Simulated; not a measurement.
# Hf2C(OH)2 MXene monolayer: dipole of the cell against applied field, fitted and tested on a withheld row

System: Hf2C(OH)2 MXene monolayer, 2 H, 2 O, 2 Hf and 1 C in the cell. Cell as run: a = 3.265, b = 3.265, c = 25.080 Å, angles 90.0, 90.0, 120.0°, 7 atoms. From the study “Hf2C(OH)2 MXene monolayer in a perpendicular field”.

Method: plane-wave DFT, PBE-D3(BJ), built-in PAW; response to a field along the normal, atoms held. The program's warnings: vacuum below Fermi, vacuum density over bound and xc potential rough in thin density. There is no gap over 0.03 eV, with or without the field. The main runs have no spin polarisation; a magnetic state could lie lower and would change these results. The field series itself is without spin-orbit coupling.

Results; the value marked ? is withheld:

```
applied field (V/Å)  dipole of the cell (e·Å)
              -0.25                   -0.1655
              -0.03                   -0.0198
                  0                    0.0000
               0.03                    0.0198
               0.15                         ?
               0.25                    0.1655
```

Q: Fit the rows given and predict the dipole of the cell at applied field = 0.15 V/Å.

**Law.** In a weak field the induced dipole is proportional to the field, so the points should lie on a straight line whose intercept is the permanent dipole. In symbols, p = c0 + c1 F, with dipole of the cell in e·Å.

**Fit.** Least squares on 5 rows: the means are 0 for F and 0 for the value; the sums about the means are Sxx = 0.1268 and Sxy = 0.083938. So c1 = Sxy/Sxx = 0.661972 and c0 = 0 − c1 × 0 = 0.

```
applied field (V/Å)  computed       fit  computed − fit
              -0.25   -0.1655  -0.16549        -0.00001
              -0.03   -0.0198  -0.01986         0.00006
                  0    0.0000   0.00000         0.00000
               0.03    0.0198   0.01986        -0.00006
               0.25    0.1655   0.16549         0.00001
```

The slope, 0.662 e Å²/V, is the response of the cell; times 14.40 eV Å it is a polarisability volume α of 9.53 Å³. Over the cell's area of 9.233 Å², 4πα/A = 13 Å, which in a slab model is d (1 − 1/ε).

**Prediction.** At applied field = 0.15 V/Å the law predicts 0.09930 e·Å. The computed value is 0.0989 e·Å, 0.00040 below the prediction (0.4 % of it). The row lies between fitted rows, so this is an interpolation. The miss is 11 times the rms residual of the fit, 0.00004.

Measured cost of this study's runs, whether or not they are used above (PBE-D3(BJ), Hf2H2CO2, 7 atoms, k-mesh 18×18×1, cutoff 420 eV), all on 4 threads of Intel Xeon Platinum 8259CL at 2.50GHz (Skylake/Cascade Lake), shared host:

| run | runs | wall time |
| --- | --- | --- |
| SCF, bands and DOS | 2 | 49 to 64 s each |
| SCF and bands | 4 | 26 to 31 s each |

[Logs are printed without paths, hosts, clocks, repeated set-up lines and the standing remarks that a program may print on its own settings, such as how far it seeks lower states.]

[Hosts, paths, dates, database ids (printed as entryN), source tags and the programs' standing remarks are cut or masked in the printed files.]

[Maps of the electrostatic potential energy from the program leave out the sawtooth potential of an applied field or a dipole correction, so their vacuum need not be flat; planar profiles and work functions include it.]
